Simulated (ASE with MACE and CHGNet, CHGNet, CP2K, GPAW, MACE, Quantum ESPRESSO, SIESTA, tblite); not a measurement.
**Running Zr2CO2 MXene, 4 layers (80 atoms) with machine-learned potentials**

Aim: run Zr2CO2 MXene, 4 layers (80 atoms) in machine-learned potentials and see how near its forces come to a plane-wave reference.

Calculated with ASE with MACE and CHGNet; the method is named at each step.

## 1. Set-up

The cell holds 80 atoms: 16 C, 32 Zr and 32 O. Its edges and angles: a = 6.752 Å, b = 6.752 Å, c = 40.780 Å, α = 90.0°, β = 90.0°, γ = 120.0°. It derives from Zr2CO2 (Zr2CO2 MXene). 4 layers of Zr2CO2 MXene (a = 3.31 Å), 2 x 2 cells, biaxial strain +2 %, every second layer slid by 0.500 of a1 + 2 a2; facing planes 2.84, 2.72, 2.82 Å apart; 14 Å of vacuum. Then every atom was moved at random, 0.02 Å r.m.s. a Cartesian component. Regions: layer 1, 20 atoms (4 C, 8 Zr and 8 O); layer 2, 20 atoms (4 C, 8 Zr and 8 O); layer 3, 20 atoms (4 C, 8 Zr and 8 O); layer 4, 20 atoms (4 C, 8 Zr and 8 O). Vacuum lies along c.

The yardstick, on the same geometry:

* method: Kohn-Sham DFT, PBE, SSSP efficiency 1.3.0 pseudopotentials, plane waves (Quantum ESPRESSO 7.5); sssp-pbe-1.3.0-efficiency, cutoffs 60/480 Ry, Γ point
* r.m.s. force component: 0.3777 eV/Å
* longest force: 1.05 eV/Å
* gap (highest filled to lowest empty level): 0.5155 eV
* time: 11 min on 4 MPI ranks of Arm Neoverse V1, shared host
* CPU time: 46 min

## 2. MACE MPA-0 medium potential

Method: machine-learned interatomic potential MACE MPA-0 medium, trained on PBE(+U) plane-wave data.

File run.py:

```python
import numpy as np
from ase.io import read
import mlip  # loads the published weights by name

atoms = read("structure.xyz")
atoms.calc = mlip.calc("mace-mpa-0-medium")
energy = atoms.get_potential_energy()
forces = atoms.get_forces()
print(f"energy {energy:.6f} eV")
print("forces (eV/A)")
for i, (a, f) in enumerate(zip(atoms, forces)):
    print(f"{i:4d} {a.symbol:2s} {f[0]:10.5f} {f[1]:10.5f} {f[2]:10.5f}")
```

File structure.xyz:

```xyz
80
Lattice="6.75240 0.00000 0.00000 -3.37620 5.84775 0.00000 0.00000 0.00000 40.78000" Properties=species:S:1:pos:R:3 pbc="T T T"
C 0.00263 0.00690 9.29172
Zr -0.03950 1.94496 10.69578
Zr 1.70167 0.97494 7.89949
O 1.73709 0.95839 11.63535
O -0.02387 1.96560 6.95788
C -1.63685 2.90236 9.31252
Zr -1.71379 4.88679 10.66315
Zr -0.00419 3.89215 7.92967
O 0.01962 3.87606 11.62312
O -1.69543 4.88094 6.99051
C -0.02279 5.81108 9.26644
Zr 3.36803 1.97233 10.65296
Zr 5.05498 0.98312 7.89664
O 5.07230 0.98845 11.57622
O 3.34007 1.95748 6.97705
C 1.67135 2.92271 9.32394
Zr 1.70758 4.87919 10.66315
Zr 3.41621 3.87536 7.92152
O 3.41523 3.91764 11.63046
O 1.64404 4.88819 7.02191
C 0.02880 2.92791 16.69941
Zr -0.00061 4.82124 18.07573
Zr 1.71153 3.91530 15.36754
O 1.68732 3.86074 19.03814
O 0.01651 4.86714 14.46100
C -1.67645 5.81974 16.72918
Zr 1.69367 1.95543 18.11815
Zr 3.37944 0.97038 15.34184
O 3.38879 0.95476 19.05364
O 1.68449 1.93566 14.42796
C 3.37843 2.91861 16.75202
Zr 3.39139 4.87550 18.12712
Zr -1.64782 3.88285 15.33777
O -1.69803 3.90255 19.02469
O 3.38022 4.87837 14.43082
C 5.06190 0.00871 16.71001
Zr 5.08192 1.95596 18.09735
Zr -0.00368 0.96541 15.32227
O 0.03251 0.98704 19.05078
O 5.03267 1.91742 14.44346
C 3.33639 5.84056 24.06061
Zr -0.01455 1.95356 25.38310
Zr 1.67466 0.96008 22.65411
O 1.69333 0.98763 26.34306
O 0.01050 1.91403 21.74023
C -1.69033 2.95651 24.09282
Zr -1.72980 4.89708 25.45936
Zr 0.02515 3.91723 22.68347
O -0.02002 3.92998 26.39363
O -1.73891 4.87544 21.74226
C 3.39588 0.02170 24.07407
Zr 3.36803 1.94204 25.43122
Zr 5.08175 0.95523 22.69652
O 5.05350 0.97400 26.33165
O 3.34710 1.92461 21.76469
C 1.66491 2.92007 24.05490
[... 20 atom lines left out ...]
Zr 5.04141 1.94976 32.84177
Zr 0.02377 0.97903 30.11399
O -0.02005 0.96429 33.78827
O 5.04344 1.98075 29.15688
```

Launch:

```console
$ OMP_NUM_THREADS=1 python run.py > output.txt
```

The program printed:

```text
energy -744.452243 eV
forces (eV/A)
   0 C    -0.03836   -0.16807    0.07382
   1 Zr    0.75986    0.31820    0.25766
   2 Zr   -0.36365   -0.01708    0.06271
   3 O    -0.21996   -0.06331   -0.55801
   4 O     0.10483   -0.21865    0.26407
   5 C    -0.59278    0.08733   -0.24228
   6 Zr    0.63117    0.17339    0.67710
   7 Zr    0.25300    0.11689   -0.29661
   8 O    -0.10298    0.09942   -0.36261
   9 O    -0.08169   -0.13083    0.00652
  10 C     0.16567    0.44980    0.19982
  11 Zr   -0.29414   -0.27074    0.60761
  12 Zr    0.21794   -0.33231   -0.10211
  13 O    -0.22290   -0.30342    0.08133
  14 O     0.29544    0.04205    0.06076
  15 C     0.39119   -0.00867   -0.21303
  16 Zr   -0.38920   -0.30627    0.45432
  17 Zr   -0.65609    0.47993   -0.16744
  18 O    -0.30888   -0.27671   -0.43852
  19 O     0.47766   -0.13391   -0.10402
  20 C    -0.27537   -0.10329    0.25942
  21 Zr    0.02179    0.88311    0.66497
  22 Zr    0.08627   -0.34889   -0.47193
  23 O     0.03525    0.08900   -0.19068
[...]
72 Zr    0.23562   -0.02157   -0.39604
  73 O     0.11557    0.15547   -0.17101
  74 O     0.04716    0.30047    0.39769
  75 C    -0.03909   -0.01759    0.01544
  76 Zr    0.13652   -0.03258    0.60706
  77 Zr   -0.51716    0.03774   -0.65905
  78 O     0.23464    0.01167   -0.28157
  79 O     0.16315   -0.18963    0.37508
```

Banners, paths, timers and routine set-up lines are dropped from the logs unmarked, and long logs keep their key lines alone; longer cuts are marked.

Numbers from this run, and their distance from the reference:

| Property | Result |
| --- | --- |
| r.m.s. force component | 0.3371 eV/Å |
| r.m.s. difference of force components | 199 meV/Å |
| longest difference of force vectors | 621.5 meV/Å |
| force difference over r.m.s. force | 52.68 % |
| slope of forces against the reference's | 0.7595 |
| correlation of force components | 0.851 |

Length of the force difference by element (eV/Å):

```tsv
element	atoms	mean	most
C	16	0.22	0.45
O	32	0.37	0.51
Zr	32	0.33	0.62
```

Local excerpt of 9 atoms (numbers count through the whole input) about Zr58, picked at random; x, y, z are measured from there.

```tsv
atom	x	y	z	distance (Å)	bonds	Fx	Fy	Fz (eV/Å)
Zr58	0.00	0.00	0.00	0.00	6	0.99	-0.31	-0.32
O60	-1.59	1.00	-0.91	2.09	3	-0.45	0.08	-0.12
O55	0.02	-1.96	-0.91	2.17	3	0.10	0.33	0.31
O50	1.69	0.99	-0.93	2.17	3	0.28	0.11	0.47
C56	-1.66	-0.97	1.38	2.36	6	-0.03	0.15	-0.11
C41	0.01	1.95	1.38	2.39	6	0.27	0.08	0.05
C46	1.74	-0.93	1.42	2.43	6	0.14	-0.15	-0.40
Zr48	-3.30	0.03	0.01	3.30	6	-0.78	-0.29	-0.21
Zr57	-1.61	0.98	2.74	3.33	6	-0.76	0.13	0.79
```

Atoms are counted from 1 here, from 0 in the log.

Forces lie 53 % from the reference's.

## 3. CHGNet 0.3.0 potential

Method: machine-learned interatomic potential CHGNet 0.3.0, trained on PBE(+U) plane-wave data.

run.py: that of step 2 with these lines changed.

```diff
@@ -5,3 +5,3 @@
 atoms = read("structure.xyz")
-atoms.calc = mlip.calc("mace-mpa-0-medium")
+atoms.calc = mlip.calc("chgnet-0.3.0")
 energy = atoms.get_potential_energy()
```

structure.xyz is that of step 2.

The program printed:

```text
CHGNet v0.3.0 initialized with 412,525 parameters
CHGNet will run on cpu
energy -768.704834 eV
forces (eV/A)
   0 C     0.00224   -0.13699    0.05860
   1 Zr    0.59897    0.24026   -0.61156
   2 Zr   -0.34639   -0.00521    0.75194
   3 O    -0.13440   -0.02965   -0.21121
   4 O     0.12689   -0.16440   -0.02267
   5 C    -0.58644    0.10683   -0.21200
   6 Zr    0.49230    0.11864   -0.41050
   7 Zr    0.18004    0.01430    0.60693
   8 O    -0.10384    0.15406   -0.10961
   9 O     0.02231   -0.06247   -0.23819
  10 C     0.13740    0.41726    0.26688
  11 Zr   -0.23895   -0.17580   -0.48005
  12 Zr    0.13259   -0.18291    0.65251
  13 O    -0.23040   -0.19939    0.31701
  14 O     0.21135   -0.01118   -0.19292
  15 C     0.33949   -0.02953   -0.21019
  16 Zr   -0.36308   -0.24248   -0.58498
  17 Zr   -0.42097    0.35069    0.59736
  18 O    -0.20204   -0.15994   -0.10491
  19 O     0.38777   -0.15828   -0.29074
  20 C    -0.16807   -0.13323    0.28581
  21 Zr    0.09822    0.64936   -0.42156
  22 Zr    0.06840   -0.31260    0.57756
  23 O     0.04130    0.15188    0.07697
[...]
72 Zr    0.12625   -0.03345    0.62160
  73 O     0.12813    0.14160    0.16255
  74 O     0.07081    0.15788    0.09585
  75 C    -0.04478    0.02796    0.08720
  76 Zr    0.08452   -0.02258   -0.43099
  77 Zr   -0.48691    0.04967    0.44443
  78 O     0.12245   -0.01068    0.04549
  79 O     0.11351   -0.22962    0.10643
```

Against the reference:

```yaml
r_m_s_force_component: 0.2979 eV/Å
r_m_s_difference_of_force_components: 407.9 meV/Å
longest_difference_of_force_vectors: 1285 meV/Å
force_difference_over_r_m_s_force: 108 %
slope_of_forces_against_the_reference_s: 0.228
correlation_of_force_components: 0.2891
```

Against the first run (53 %), the force difference from the reference is 108 %.

## 4. MACE MP-0b2 small potential

Method: machine-learned interatomic potential MACE MP-0b2 small, trained on PBE(+U) plane-wave data.

run.py: that of step 3 with these lines changed.

```diff
@@ -5,3 +5,3 @@
 atoms = read("structure.xyz")
-atoms.calc = mlip.calc("chgnet-0.3.0")
+atoms.calc = mlip.calc("mace-mp-0b2-small")
 energy = atoms.get_potential_energy()
```

structure.xyz is that of step 3.

The program printed:

```text
energy -739.118417 eV
forces (eV/A)
   0 C    -0.01969   -0.21931   -0.05329
   1 Zr    0.59337    0.20612   -0.45336
   2 Zr   -0.31943   -0.02827    0.73627
   3 O    -0.14069   -0.00517   -0.43218
   4 O     0.09234   -0.17310    0.25339
   5 C    -0.66462    0.12205   -0.33456
   6 Zr    0.47893    0.09482   -0.20508
   7 Zr    0.17559   -0.00060    0.53087
   8 O    -0.05390    0.13476   -0.31988
   9 O    -0.06775   -0.08936    0.03323
  10 C     0.16315    0.46310    0.17237
  11 Zr   -0.26925   -0.19409   -0.24585
  12 Zr    0.24094   -0.21369    0.63316
  13 O    -0.20772   -0.23356    0.08404
  14 O     0.21255    0.03435    0.07582
  15 C     0.43284   -0.01592   -0.30202
  16 Zr   -0.32514   -0.28196   -0.34870
  17 Zr   -0.49133    0.37936    0.59080
  18 O    -0.23493   -0.19479   -0.31088
  19 O     0.40722   -0.13970   -0.00771
  20 C    -0.27718   -0.10287    0.28220
  21 Zr    0.06504    0.59583   -0.22720
  22 Zr    0.09170   -0.24604    0.38481
  23 O     0.05170    0.17748   -0.12317
[...]
72 Zr    0.11513    0.03719    0.38945
  73 O     0.10797    0.14234   -0.13957
  74 O     0.04131    0.16323    0.32130
  75 C    -0.04800   -0.02171    0.08044
  76 Zr    0.14999   -0.00305   -0.31820
  77 Zr   -0.39832   -0.01196    0.27563
  78 O     0.15935   -0.00275   -0.23250
  79 O     0.13810   -0.17654    0.33315
```

Compared with the plane-wave run:

```
r.m.s. force component                  : 0.2784 eV/Å
r.m.s. difference of force components   : 318.4 meV/Å
longest difference of force vectors     : 1167 meV/Å
force difference over r.m.s. force      : 84.3 %
slope of forces against the reference's : 0.4162
correlation of force components         : 0.5648
```

Against the first run (53 %), the force difference from the reference is 84 %.

## 5. Side by side

Differences are against the plane-wave reference, forces as r.m.s. over components; share is that over the reference's r.m.s. force, slope the least-squares factor from reference forces to these. Total energies of different programs have different zeros and aren't compared.

```tsv
run	Δ force, r.m.s. (meV/Å)	share (%)	slope	cores	CPU time	memory (GiB)
reference	-	-	-	4	46 min	5.7
MACE MPA-0 medium potential	199	52.7	0.759	1	-	-
CHGNet 0.3.0 potential	408	108	0.228	1	-	-
MACE MP-0b2 small potential	318	84.3	0.416	1	-	-
```

CPU time is summed over cores on a shared host, where runs went side by side, so it is rough. Memory under MPI is the largest rank's times the ranks.

## 6. What came out

| Item | Value |
| --- | --- |
| nearest in forces | MACE MPA-0 medium potential, 53 % |

What this shows: Machine-learned potentials differ by 53 % (MACE MPA-0 medium potential) to 108 % (CHGNet 0.3.0 potential); they were trained on other programs' data. Among those trained on PBE data the slope goes as low as 0.23, with a correlation of 0.29, so directions differ as well as sizes. Machine-learned potentials mimic data converged in k, so the reference's own k-point error enters their differences. The cell is under 6 Å thick along two periodic directions, so every atom has periodic images of itself close by, which move with it and show among its neighbours and in g(r). The electronic-structure runs sample only Γ, in a cell whose shortest periodic width is 6 Å.

[Also dropped from logs without a mark: logging warnings of Python, and SIESTA's first energy breakdown and zero terms.]

[Logs are printed without paths, hosts, clocks, repeated set-up lines and the standing remarks that a program may print on its own settings, such as how far it seeks lower states.]

[Hosts, paths, dates, database ids (printed as entryN), source tags and the programs' standing remarks are cut or masked in the printed files.]
